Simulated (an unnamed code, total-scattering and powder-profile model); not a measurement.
# Local structure from G(r)

The sample is crystalline Zn2NiS4. Simulated PDF in the usual small-box form: Gaussian pair peaks weighted by bi bj/⟨b⟩² (atomic numbers for X-rays), the baseline −4πρ₀r, resolution damping and a Fourier cut at Qmax. Settings: neutron weights, Uiso Zn 0.0111, Ni 0.0101, S 0.0154 Å², Qmax 40 Å⁻¹, Qdamp 0.006 Å⁻¹, Qbroad 0.01 Å⁻¹, δ₂ 2 Å², r up to 12.0 Å.

r (Å), G (Å⁻²) and a bar from the least value:
```
     1.00      -0.70 ##########
     1.20      -0.84 ##########
     1.40      -0.98 #########
     1.60      -1.11 #########
     1.80      -1.25 ########
     2.00      -1.08 #########
     2.20       1.14 #################
     2.40       1.37 ##################
     2.60       0.55 ###############
     2.80      -0.72 ##########
     3.00      -1.74 ######
     3.20      -0.85 ##########
     3.40       2.43 ######################
     3.60       3.33 #########################
     3.80      -1.60 #######
     4.00      -2.56 ###
     4.20      -2.28 ####
     4.40      -1.06 #########
     4.60       2.13 #####################
     4.80       2.33 #####################
     5.00       0.72 ###############
     5.20       2.15 #####################
     5.40       0.56 ###############
     5.60      -2.32 ####
     5.80      -3.29 #
     6.00      -3.39 
     6.20      -2.04 #####
     6.40       0.94 ################
     6.60       4.72 ##############################
     6.80       1.87 ####################
     7.00       0.34 ##############
     7.20      -1.10 #########
     7.40       1.15 #################
     7.60       1.23 #################
     7.80      -1.07 #########
     8.00       0.60 ###############
     8.20       1.15 #################
     8.40       0.59 ###############
     8.60      -0.69 ##########
     8.80      -2.62 ###
     9.00      -3.50 
     9.20      -0.82 ##########
     9.40       3.85 ###########################
     9.60       2.10 ####################
     9.80      -1.05 #########
    10.00      -2.21 #####
    10.20      -1.42 ########
    10.40       1.89 ####################
    10.60       2.20 #####################
    10.80       0.69 ###############
    11.00      -2.00 #####
    11.20      -1.65 #######
    11.40       1.88 ####################
    11.60       1.02 #################
    11.80      -0.63 ##########
    12.00      -1.69 #######
```

**Question.** Assign the peaks at low r and give the coordination.

| maximum (Å) | G (Å⁻²) | heaviest pairs near it |
| --- | --- | --- |
| 2.30 | 1.9 | Ni–S 2.249 to 2.340 Å, 6 per Ni on average; Zn–S 2.228 Å, 1 per Zn on average |
| 3.52 | 4.2 | Zn–Ni 3.549 Å, 4 per Zn on average; Zn–S 3.449 Å, 4 per Zn on average |

Weights bi bj/⟨b⟩² an atom pair: Zn–Zn 1.45, Zn–Ni 2.62, Zn–S 0.73, Ni–Ni 4.76, Ni–S 1.32, S–S 0.36.

Further pairs under 3.3 Å, not among the heaviest above: Zn–Zn 2.562 Å, 1 per Zn; Zn–S 2.668 Å, 4 per Zn; S–S 3.246 Å, 4 per S.

Below the shortest distance G follows −4πρ₀r with ρ₀ = 0.0555 Å⁻³, a slope of -0.697 Å⁻³. The cut at Qmax adds ripples of period 2π/Qmax = 0.16 Å.

The structure:

Space group I4/mmm (no. 139), a = 4.6808 Å, c = 11.5172 Å.

```csv
site,atom,x,y,z
4e,Zn,0,0,0.3888
2a,Ni,0,0,0
4c,S,1/2,0,0
4e,S,0,0,0.1953
```

The structure is made up (other elements in a known structure type) and was relaxed with DFT (PBE) in that symmetry; it need not be stable.

Cost of the run (unnamed code, cell relaxation, PBE, spin-polarised, Zn2NiS4, 7 atoms, k-mesh 9×9×9, cutoff 420 eV): 3.1 min of wall time on 4 threads of Intel Xeon Platinum 8488C (Sapphire Rapids), shared host.

[Logs are printed without paths, hosts, clocks, repeated set-up lines and the standing remarks that a program may print on its own settings, such as how far it seeks lower states.]

[A formula made up here can match a known compound.]
